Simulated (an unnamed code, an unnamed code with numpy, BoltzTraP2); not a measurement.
## What limits the mobility in KLuO2 (invented, CuAu-ordered zincblende type)

Aim: how strongly do carriers in KLuO2 (invented, CuAu-ordered zincblende type) couple to the lattice, and what mobility can be expected? The cell was relaxed beforehand at this level; its volume lies 29.4 % under that of the starting entry.

Method: DFT LDA, scalar-relativistic, plane waves, PAW, in the unnamed code.

### 1. Starting point

The structure is tetragonal, space group P-4m2 (No. 115). Conventional cell: a = 3.486 Å, b = 3.486 Å, c = 6.002 Å, α = 90.00°, β = 90.00°, γ = 90.00°. Nearest to K lie 4 O at 2.56 Å. Nearest to Lu lie 4 O at 2.07 Å. Nearest to O lie 2 Lu at 2.07 Å and 2 K at 2.56 Å. Farther neighbours and most contacts between anions are not listed.

### 2. Tight relaxation

The runs that follow take small differences, which need a base closer to rest than an ordinary relaxation gives.

File input.yaml:

```yaml
crystal:
  lattice:
    - [3.4857431978, 0.0, 0.0]
    - [0.0, 3.4857431978, 0.0]
    - [0.0, 0.0, 6.0019001934]
  atoms:
    - { symbol: K, position: [0.0, 0.0, 0.0] }
    - { symbol: Lu, position: [0.5, 0.5, 0.5] }
    - { symbol: O, position: [0.0, 0.5, 0.3124641532] }
    - { symbol: O, position: [0.5, 0.0, 0.6875358468] }
kpoints:
  mp_grid: { grid: [8, 8, 4] }
hamiltonian:
  xc: lda
scf:
  occupations: { method: fixed }
output:
  forces: true
  stress: true
  eigenvalues: true
relax:
  adjacent_minimum: "off"
  f_tol: 0.001
  max_steps: 60
  cell: { stress_tol: 0.01 }
```

On the command line:

```bash
> dft run input.yaml --threads 2 --pin off --max-ram 5120MiB --backend cpu --events-out ev --progress --plain --runs-dir out
```

Numbers of over 12 decimals in the logs are rounded to 6 here.

The log of the run:

```text
Engine: dft, x86_64-unknown-linux-gnu
Pseudopotentials: kind: paw
Pseudopotential: K, paw, valence charge 9, recommended cutoff 420 eV (normal), K.paw
Pseudopotential: Lu, paw, valence charge 25, recommended cutoff 420 eV (normal), Lu.paw
Pseudopotential: O, paw, valence charge 6, recommended cutoff 420 eV (normal), O.paw
Functional definition: SPW92
  exchange = slater_x
  correlation = pw_c
[...]
F+E_penalty+E_count = -17105.24962189 eV   max|allowed force component| = 1.534e-5 eV/Å   (the final SCF, on the basis selected at the relaxed cell)
  cell:  # Å, volume = 72.9407 Å³
    - [3.486122, 0, 0]
    - [0, 3.486122, 0.0]
    - [0, 0.0, 6.001847]
  atoms:
    - { symbol: K, position: [0, 0, 0.0] }
    - { symbol: Lu, position: [0.500000, 0.500000, 0.5] }
    - { symbol: O, position: [0, 0.500000, 0.312516] }
    - { symbol: O, position: [0.500000, 0, 0.687484] }
[key lines of the parts left out:]
SCF converged after 7 iterations
Free energy (F): -17105.249622 eV
Fermi energy:    6.457832 eV
P = ⅓ Tr σ = 0.0008 GPa (0.008 kbar)
```

The job ended after 19 s (2 threads of AMD EPYC 9R45, shared host; peak memory 0.43 GiB).

Little changed from the start: no atom moved by 0.005 Å and no cell edge by 0.1 %.

This step gave:

| Item | Value |
| --- | --- |
| free energy | -17105.2496 eV |
| pressure | 8.33e-4 GPa |
| energy per atom | -4276.3124 eV |
| volume per atom | 18.24 Å³ |
| VBM k | -0.5, -0.5, 0 |
| CBM k | 0, 0, 0 |
| gap on the ground-state mesh | 2.775 eV |
| direct gap on the ground-state mesh | 2.781 eV |

### 3. Curvature at the band edges

Central differences along 13 directions give the curvature at each extremum. Two step lengths are used, which the caption names.

File input.yaml:

```yaml
crystal:
  lattice:
    - [3.4861215054, 0.0, 0.0]
    - [0.0, 3.4861215054, 0.0]
    - [0.0, 0.0, 6.0018474512]
  atoms:
    - { symbol: K, position: [0.0, 0.0, 0.0] }
    - { symbol: Lu, position: [0.5, 0.5, 0.5] }
    - { symbol: O, position: [0.0, 0.5, 0.3125161673] }
    - { symbol: O, position: [0.5, 0.0, 0.6874838327] }
kpoints:
  mp_grid: { grid: [8, 8, 4] }
hamiltonian:
  xc: lda
scf:
  occupations: { method: gaussian, width: 0.01 }
  n_extra_bands: 10
output:
  eigenvalues: true
  eigenstates:
    kpoints:
      - [0.0, 0.0, 0.0]
      - [0.004438668, 0.0, 0.0]
      - [0.0, 0.004438668, 0.0]
      - [0.0, 0.0, 0.00764179]
      - [0.003138612, 0.003138612, 0.0]
      - [0.003138612, -0.003138612, 0.0]
      - [0.003138612, 0.0, 0.005403561]
      - [0.003138612, 0.0, -0.005403561]
      [... 151 more points cut here ...]
checkpoint:
  read: start.run
  write: ck
  compress: false
  write_wavefunctions: false
  write_every: 100000
```

The log of the run:

```text
[...]
Crystal: 4 atoms, lattice volume = 72.941 Å³
Basis set: ecut = 420 eV, 1409 PW (Γ)
Bands: 33, of which v1, the nominal top of the filled ones, is band 23 counted from 1 (22 counted from 0)
Symmetry: 8 space group operations
[...]
k-points: 45 of 256 (time reversal used)
[...]
--- Band table (eV; the first three rows and the last of 45) ---
  k-point 0: bands = [... 19 lower, 5.4629, 5.4629, 6.4518, 6.4518, 9.2330, 11.7051, 12.7508, 13.9429, ... 6 higher]
  k-point 1: bands = [... 19 lower, 5.4767, 5.4767, 6.4128, 6.4128, 9.6943, 11.7301, 12.4460, 13.5020, ... 6 higher]
  k-point 2: bands = [... 19 lower, 5.4921, 5.4921, 6.3725, 6.3725, 10.7225, 10.8547, 12.6712, 12.9360, ... 6 higher]
  k-point 44: bands = [... 19 lower, 5.5563, 6.1099, 6.2692, 6.2692, 11.1290, 11.1290, 11.7053, 13.8499, ... 6 higher]
[key lines of the parts left out:]
SCF converged after 2 iterations
Free energy (F): -17105.249622 eV
Fermi energy:    7.845424 eV
```

It took 12 s on 2 threads; peak memory 0.5 GiB.

This step gave:

* gap: 2.775 eV
* least direct gap at the extrema: 2.781 eV

Principal masses from central differences at 0.008 and 0.03 1/Å; none where several bands meet, where no mass tensor could be fitted or where the gap at the point is too small for a parabola. Band extrema:

```tsv
band	point	k1	k2	k3	valleys in the zone	degeneracy	E - E_VBM (eV)	direct gap there (eV)	m1 (m_e)	m2 (m_e)	m3 (m_e)	DOS mass of one valley (m_e)	conductivity mass (m_e)	non-parabolicity (1/eV)
conduction	Γ	0	0	0	1	1	2.775	2.781	0.427	0.427	0.525	0.457	0.455	-
valence	M	-0.5	-0.5	0	1	1	0	4.748	1.36	5.68	5.68	3.53	2.76	-
valence	Γ	0	0	0	1	2	-0.006	2.781	-	-	-	-	-	-
```

The refined gap is 2.775 eV, within a few meV of the value on the ground-state mesh. Spin–orbit coupling is left out, and with these heavy atoms it can move the edges and change the masses.

### 4. Deformation potentials

Levels of different cells share no zero. Differences between bands need none; single edges are taken against the potential at the nuclei and a deep semicore band.

This step: DFT LDA, scalar-relativistic, plane waves, PAW (unnamed code with numpy post-processing).

Numbers from this step:

* modulus for uniform scaling (Voigt): 69.1 GPa
* conduction volume potential: -1.569 eV, from the deepest semicore band
* valence volume potential: 1.577 eV, from the deepest semicore band
* longitudinal constants: 120.9, 120.9, 114.7 GPa, along x, y and z of the run's Cartesian frame, ions relaxed
* effective acoustic potentials: 1.62, 1.83 eV, electrons and holes, as the scattering model takes them: the volume part, with a shear part where a uniaxial potential or b and d were obtained; below cubic symmetry the r.m.s. over the strain directions that were run, each counted once
* bulk modulus: 68.7 GPa
* volume deformation potential of the gap: -3.145 eV, dE_gap/dlnV
* pressure coefficient of the gap: 48.7 meV/GPa

Central differences at +-0.005; hydro per unit volume strain; mean over a degenerate set; potential at the nuclei: smooth potential under a Gaussian of 0.2 Å, mean over atoms; neither reference gives absolute potentials. Deformation, by row:

```tsv
strain	band	point	kx (Å⁻¹)	ky (Å⁻¹)	kz (Å⁻¹)	dE/d(strain), from the electrostatic potential at the nuclei (eV)	the same from the deepest semicore band (eV)	lowest branch less the mean (eV)	highest branch less the mean (eV)
hydro	conduction	Γ	0	0	0	-1.735	-1.569	-	-
hydro	valence	M	-0.901	-0.901	0	1.41	1.577	-	-
xx	conduction	Γ	0	0	0	-2.379	-1.478	-	-
xx	valence	M	-0.901	-0.901	0	1.657	2.559	-	-
zz	conduction	Γ	0	0	0	-0.44	-1.745	-	-
zz	valence	M	-0.901	-0.901	0	0.888	-0.416	-	-
```

One per cent more volume, by uniform scaling, moves the gap of 2.78 eV by -31 meV.

### 5. Zone-centre phonons and dielectric response

Polar scattering is set by the two dielectric constants and the longitudinal optical modes, which linear response at the zone centre gives.

This step: DFT LDA, scalar-relativistic, plane waves, PAW (unnamed code).

input.yaml, the sections that differ from step 3:

```yaml
scf:
  occupations: { method: fixed }
output:
  eigenvalues: true
phonons:
  method: dfpt
  dielectric: true
  rigid_motions: translations
# crystal, kpoints, hamiltonian: as in step 3
# checkpoint: removed
```

The log of the run:

```text
[...]
Crystal: 4 atoms, lattice volume = 72.941 Å³
Basis set: ecut = 420 eV, 1409 PW (Γ), exchange–correlation on 48×48×90 points (8 copies of the dense FFT grid, shifted against one another)
Bands: 28, of which v1, the nominal top of the filled ones, is band 23 counted from 1 (22 counted from 0)
[... 1 set-up line as in the run before ...]
k-points: 132 of 256 (irreducible under 1 space group operation, time reversal used)
[...]
optical modes at Γ + LO–TO along q̂ = [1.0000, 0.0000, 0.0000]:
      ω (cm⁻¹)  modes    IR ((D/Å)²/amu)
[...]
optical modes at Γ + LO–TO along q̂ = [0.0000, 1.0000, 0.0000]:
      ω (cm⁻¹)  modes    IR ((D/Å)²/amu)
[...]
optical modes at Γ + LO–TO along q̂ = [0.0000, 0.0000, 1.0000]:
      ω (cm⁻¹)  modes    IR ((D/Å)²/amu)
[...]
241.56      2             4.1357
        487.32      2            29.5780
        502.84      1             0.0000
        545.82      1             9.1867
[key lines of the parts left out:]
SCF converged after 10 iterations
Free energy (F): -17105.249624 eV
Fermi energy:    6.457833 eV
```

It took 1.8 min on 2 threads; peak memory 1.4 GiB.

Numbers from this step:

| Quantity | Value |
| --- | --- |
| point group | -42m |

ε∞:

```
3.38 0.00 0.00
0.00 3.38 0.00
0.00 0.00 2.92
```

ε₀ (ions relaxed, fixed cell):

```
6.44 0.00 0.00
0.00 6.44 0.00
0.00 0.00 4.94
```

Born charge (rows field, columns displacement) (e), principal values of the symmetric part by kind of site:

```tsv
atom	atoms with these values	low	middle	high	mean
K1	1	0.99	0.99	1.55	1.18
Lu2	1	1.75	3.25	3.25	2.75
O3	2	-2.95	-1.65	-1.29	-1.96
```

In full for O3:

```
-2.95  0.00  0.00
 0.00 -1.29  0.00
 0.00  0.00 -1.65
```

Transverse modes. Lines of the infrared spectrum (strongest = 100):

```tsv
position (cm⁻¹)	label	IR intensity ((D/A)^2/amu), degenerate modes summed, relative
98	E	0.5
212	B2	4.3
242	E	14
457	B2	29
487	E	100
503	A1	0.0
```

No LO-TO term; unit eigenvectors of the mass-weighted matrix. Modes at Γ, with each element's share of the kinetic energy:

```tsv
mode	frequency (cm⁻¹)	symmetry	K %	Lu %	O %
1	0.0	-	16	71	13
2	0.0	-	16	71	13
3	0.0	-	16	71	13
4	97.7	E	70	19	11
5	97.7	E	70	19	11
6	212.5	B2	84	15	1
7	241.6	E	14	1	86
8	241.6	E	14	1	86
9	457.2	B2	0	14	86
10	487.3	E	0	10	90
11	487.3	E	0	10	90
12	502.8	A1	0	0	100
```

Displacements in mode 4 (97.7 cm⁻¹), the largest set to 1:
```
K1  -0.26  1.00  0.00
Lu2  0.06 -0.24  0.00
O3   0.08  0.53  0.00
O4  -0.14 -0.30  0.00
```

Displacements in mode 12 (502.8 cm⁻¹), the largest set to 1:
```
K1   0.00  0.00  0.00
Lu2  0.00  0.00  0.00
O3   0.00  0.00  1.00
O4   0.00  0.00 -1.00
```

The ions raise the dielectric constant from 3.23 to 5.94, as means over the axes. At Γ itself the modes leave out the LO-TO term; with it the longitudinal polar modes lie above their transverse partners.

### 6. Polaron and mobility models

The masses and dielectric data now enter closed formulas: Feynman's polaron for polar coupling, and, with the potentials and the stiffness, relaxation times for acoustic, polar and impurity scattering.

This step: DFT LDA, scalar-relativistic, plane waves, PAW (unnamed code with numpy post-processing).

Parabolic valleys; elastic rates added, polar scattering with in-scattering (Rode's ladder). Electrons at 300 K, model:

```tsv
n = N_ionised (cm^-3)	mobility (cm²/Vs)	|S| (uV/K)	conductivity (S/cm)	power factor (uW/cm K²)
1.00e15	163	937	0.0261	0.0229
1.00e16	157	740	0.251	0.137
1.00e17	129	549	2.07	0.624
1.00e18	79.9	363	12.8	1.68
1.00e19	48.6	180	77.8	2.52
1.00e20	34.8	63	557	2.18
```

Isotropic Froehlich model, one effective LO mode; binding, v, w, mass and radius near 0 K, while the mobility takes v and w at 300 K. Polarons, by row:

```tsv
carrier	Froehlich alpha	alpha hw (meV)	Feynman binding energy (meV)	v	w	model mass v²/w² (band masses)	radius (Å)	Hellwarth mobility at 300 K (cm²/Vs)
electron	1.37	90.8	92.9	3.11	2.76	1.26	24.1	58.4
hole	3.82	252	269	3.58	2.35	2.33	4.9	1.8
```

300 K, model. Table of mobility, electron, mobility by carriers:

```tsv
carriers (cm^-3)	mobility, electron, mobility (cm²/Vs)
1.0e15	163
1.0e16	157
1.0e17	129
1.0e18	79.9
1.0e19	48.6
1.0e20	34.8
```

Models at n = N_ionised = 1e16 cm^-3; no intervalley or optical deformation scattering. Table of electron mobility by temperature; values in cm²/Vs:

```tsv
temperature (K)	Hellwarth polaron	acoustic	polar optical	impurity	total
100	4040	1.0e5	35000	3470	2760
150	448	55700	2710	5480	1460
200	158	36200	706	7670	572
300	58.4	19700	166	12500	157
400	36.3	12800	76.7	17800	74.6
500	27.4	9150	48.1	23500	47.3
700	19.8	5530	28.8	35900	28.5
```

Models at n = N_ionised = 1e16 cm^-3; no intervalley or optical deformation scattering. Hole mobility, Hellwarth polaron against temperature:

```tsv
temperature (K)	hole mobility, Hellwarth polaron (cm²/Vs)
100	127
150	14
200	4.9
300	1.8
400	1.14
500	0.885
700	0.682
```

Formulas: α = (e²/4πε₀ħ)(1/ε∞ − 1/ε₀)√(m/2ħω) with the density-of-states mass of one valley; Feynman's variational v and w at temperature (Ōsaka), with Hellwarth's mobility on the conductivity mass; acoustic rate ∝ D² kT g(E)/C; Brooks–Herring impurities; elastic rates added at each energy, and the polar term solved with its in-scattering on Rode's ladder of energies E ± ħω; hydrogenic level 13.6 eV · m/ε₀² on the conductivity mass. The relaxation-time rows were computed again from the same inputs, since a first pass had left out the in-scattering and read low.

The models took:

| Quantity | Value |
| --- | --- |
| masses from | DFT LDA, scalar-relativistic, plane waves, PAW  |
| coupling from | DFT LDA, scalar-relativistic, plane waves, PAW  |
| ε∞ | 3.226  |
| ε static | 5.938  |
| LO energy | 66.07 meV, effective (Hellwarth-Biaggio B) |
| longitudinal modulus | 118.9 GPa |
| potential reference | deepest semicore band  |
| electron DOS mass | 0.457 m_e, one valley and band |
| electron conductivity mass | 0.455 m_e |
| electron valleys or bands | 1  |
| electron deformation potential | 1.62 eV (0.5 at least) |
| hole DOS mass | 3.53 m_e, one valley and band |
| hole conductivity mass | 2.76 m_e |
| hole valleys or bands | 1  |

### 7. Outcome

```
electron polaron                           : α = 1.37, binding 92.9 meV, Hellwarth mobility (polar modes) 58.4 cm²/Vs at 300 K
hole polaron                               : α = 3.82, binding 269 meV, Hellwarth mobility (polar modes) 1.8 cm²/Vs at 300 K
electron mobility, model, 300 K, 1e17 cm⁻³ : 129 cm²/Vs
```

In words: The relaxation-time mobilities include in-scattering, computed again from the inputs after a first pass without it. Both carriers couple with intermediate strength, and form large polarons of raised mass. No relaxation-time mobility is given for the hole: its polar coupling is too strong for a scattering picture. The continuum model cannot tell whether a carrier traps itself on a few atoms, as holes do in many halides and oxides. Two models stand side by side: the polaron model dresses the carrier and counts polar modes alone, while the relaxation-time model keeps the bare mass and adds acoustic and impurity scattering, so their mobilities need not agree. Hellwarth's formula also reads low where kT is well under the phonon energy, by about 3kT/2ħω. For electrons at 300 K and 1e16 cm⁻³ the polar optical scattering limits the model's mobility. The masses differ strongly by direction, which one averaged mobility hides. These are closed-form models on parabolic, isotropic bands, good for trends. They leave out intervalley, optical deformation and piezoelectric scattering, so where polar coupling is weak the mobilities can be several times too high, for holes up to ten times. Semilocal functionals usually give gaps that are too small, and light masses that are too light along with them. Spin–orbit coupling is left out, which can shift and split bands of the heavier elements. The structure was built on a prototype and is not known to exist; its stability against other structures was not tested. Heavy hole masses rest on level differences of a few meV, which the changing plane-wave count disturbs at this cutoff; they can be off by a quarter. Below cubic symmetry pressure strains the axes unequally, so the pressure coefficient is built from the potentials along the axes and differs from −a/B.

[Launcher and loader lines and one remark on files are left out of these logs.]

[Logs are printed without paths, hosts, clocks, repeated set-up lines and the standing remarks that a program may print on its own settings, such as how far it seeks lower states.]

[Hosts, paths, dates, database ids (printed as entryN), source tags and the programs' standing remarks are cut or masked in the printed files.]
